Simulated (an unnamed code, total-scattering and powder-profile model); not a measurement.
# What does this PDF say?

The sample is crystalline MgAgCl3. G(r) = 4πr[ρ(r) − ρ₀] is calculated in real space: each pair gives a Gaussian of variance (Ui + Uj)(1 − δ₂/r² + Qbroad²r²) and weight bi bj/⟨b⟩², damped by exp(−(Qdamp r)²/2) and cut at Qmax. Settings: X-ray weights (bi = Z), Uiso Ag 0.0044, Cl 0.0055, Mg 0.0051 Å², Qmax 18 Å⁻¹, Qdamp 0.045 Å⁻¹, Qbroad 0.02 Å⁻¹, δ₂ 0 Å², r up to 20.0 Å.

```text
 0.90  -0.36   1.00  -0.47   1.10  -0.81   1.20  -0.65
 1.30  -0.52   1.40  -0.91   1.50  -0.99   1.60  -0.67
 1.70  -0.91   1.80  -1.27   1.90  -0.95   2.00  -0.88
 2.10  -1.42   2.20  -1.13   2.30  -0.03   2.40   0.12
 2.50  -0.53   2.60  -0.85   2.70  -1.33   2.80  -1.95
 2.90  -1.53   3.00  -1.21   3.10  -2.07   3.20  -0.54
 3.30   5.49   3.40   9.77   3.50   6.60   3.60   0.48
 3.70  -2.04   3.80  -1.99   3.90  -2.19   4.00  -1.45
 4.10   0.44   4.20   0.88   4.30  -0.53   4.40  -1.93
 4.50  -2.72   4.60  -2.13   4.70   0.75   4.80   3.37
 4.90   2.26   5.00  -1.10   5.10  -2.80   5.20  -2.30
 5.30  -1.07   5.40  -0.16   5.50  -1.00   5.60  -2.95
 5.70  -1.34   5.80   5.16   5.90   9.68   6.00   6.48
 6.10  -0.36   6.20  -3.77   6.30  -3.30   6.40  -2.93
 6.50  -3.83   6.60  -3.09   6.70   1.03   6.80   4.77
 6.90   3.15   7.00  -1.54   7.10  -2.81   7.20  -1.17
 7.30  -1.76   7.40  -2.63   7.50   1.27   7.60   5.76
 7.70   3.95   7.80  -0.45   7.90  -0.68   8.00   0.70
 8.10  -0.67   8.20  -1.89   8.30  -0.60   8.40  -0.17
 8.50  -1.91   8.60  -3.20   8.70  -3.37   8.80  -1.71
 8.90   4.19   9.00  10.67   9.10   9.14   9.20   0.36
 9.30  -5.38   9.40  -4.57   9.50  -2.95   9.60  -3.00
 9.70  -2.42   9.80  -1.91   9.90  -2.85  10.00  -2.32
10.10   1.49  10.20   4.79  10.30   4.04  10.40   0.67
10.50  -1.68  10.60  -0.69  10.70   2.78  10.80   4.54
10.90   1.83  11.00  -2.21  11.10  -2.88  11.20  -0.58
11.30   0.73  11.40  -0.94  11.50  -4.04  11.60  -4.80
11.70  -1.05  11.80   3.24
```
(pairs of r in Å and G in Å⁻²)

Q: Which pairs make the first peaks, at what distances and how many?

| maximum (Å) | G (Å⁻²) | heaviest pairs near it |
| --- | --- | --- |
| 2.36 | 0.2 | Cl–Mg 2.413 Å, 2 per Cl on average |
| 3.41 | 9.8 | Ag–Cl 3.412 Å, 12 per Ag on average; Cl–Cl 3.412 Å, 8 per Cl on average |
| 4.17 | 1.0 | Ag–Mg 4.179 Å, 8 per Ag on average |

Weights bi bj/⟨b⟩² an atom pair: Ag–Ag 4.56, Ag–Cl 1.65, Ag–Mg 1.17, Cl–Cl 0.60, Cl–Mg 0.42, Mg–Mg 0.30.

Below the shortest distance G follows −4πρ₀r with ρ₀ = 0.0445 Å⁻³, a slope of -0.559 Å⁻³. The cut at Qmax adds ripples of period 2π/Qmax = 0.35 Å.

The structure:

Space group Pm-3m (no. 221), a = 4.8259 Å.

```csv
site,atom,x,y,z
1b,Ag,1/2,1/2,1/2
3d,Cl,0,0,1/2
1a,Mg,0,0,0
```

A made-up structure: cell and coordinates come from a PBEsol relaxation of a made-up starting structure.

Cost of the run (unnamed code, cell relaxation, PBEsol, MgAgCl3, 5 atoms, k-mesh 6×6×6, cutoff 420 eV): 2.9 s of wall time on 4 threads of Intel Xeon Platinum 8559C (Emerald Rapids), shared host.

[Logs are printed without paths, hosts, clocks, repeated set-up lines and the standing remarks that a program may print on its own settings, such as how far it seeks lower states.]

[A formula made up here can match a known compound.]
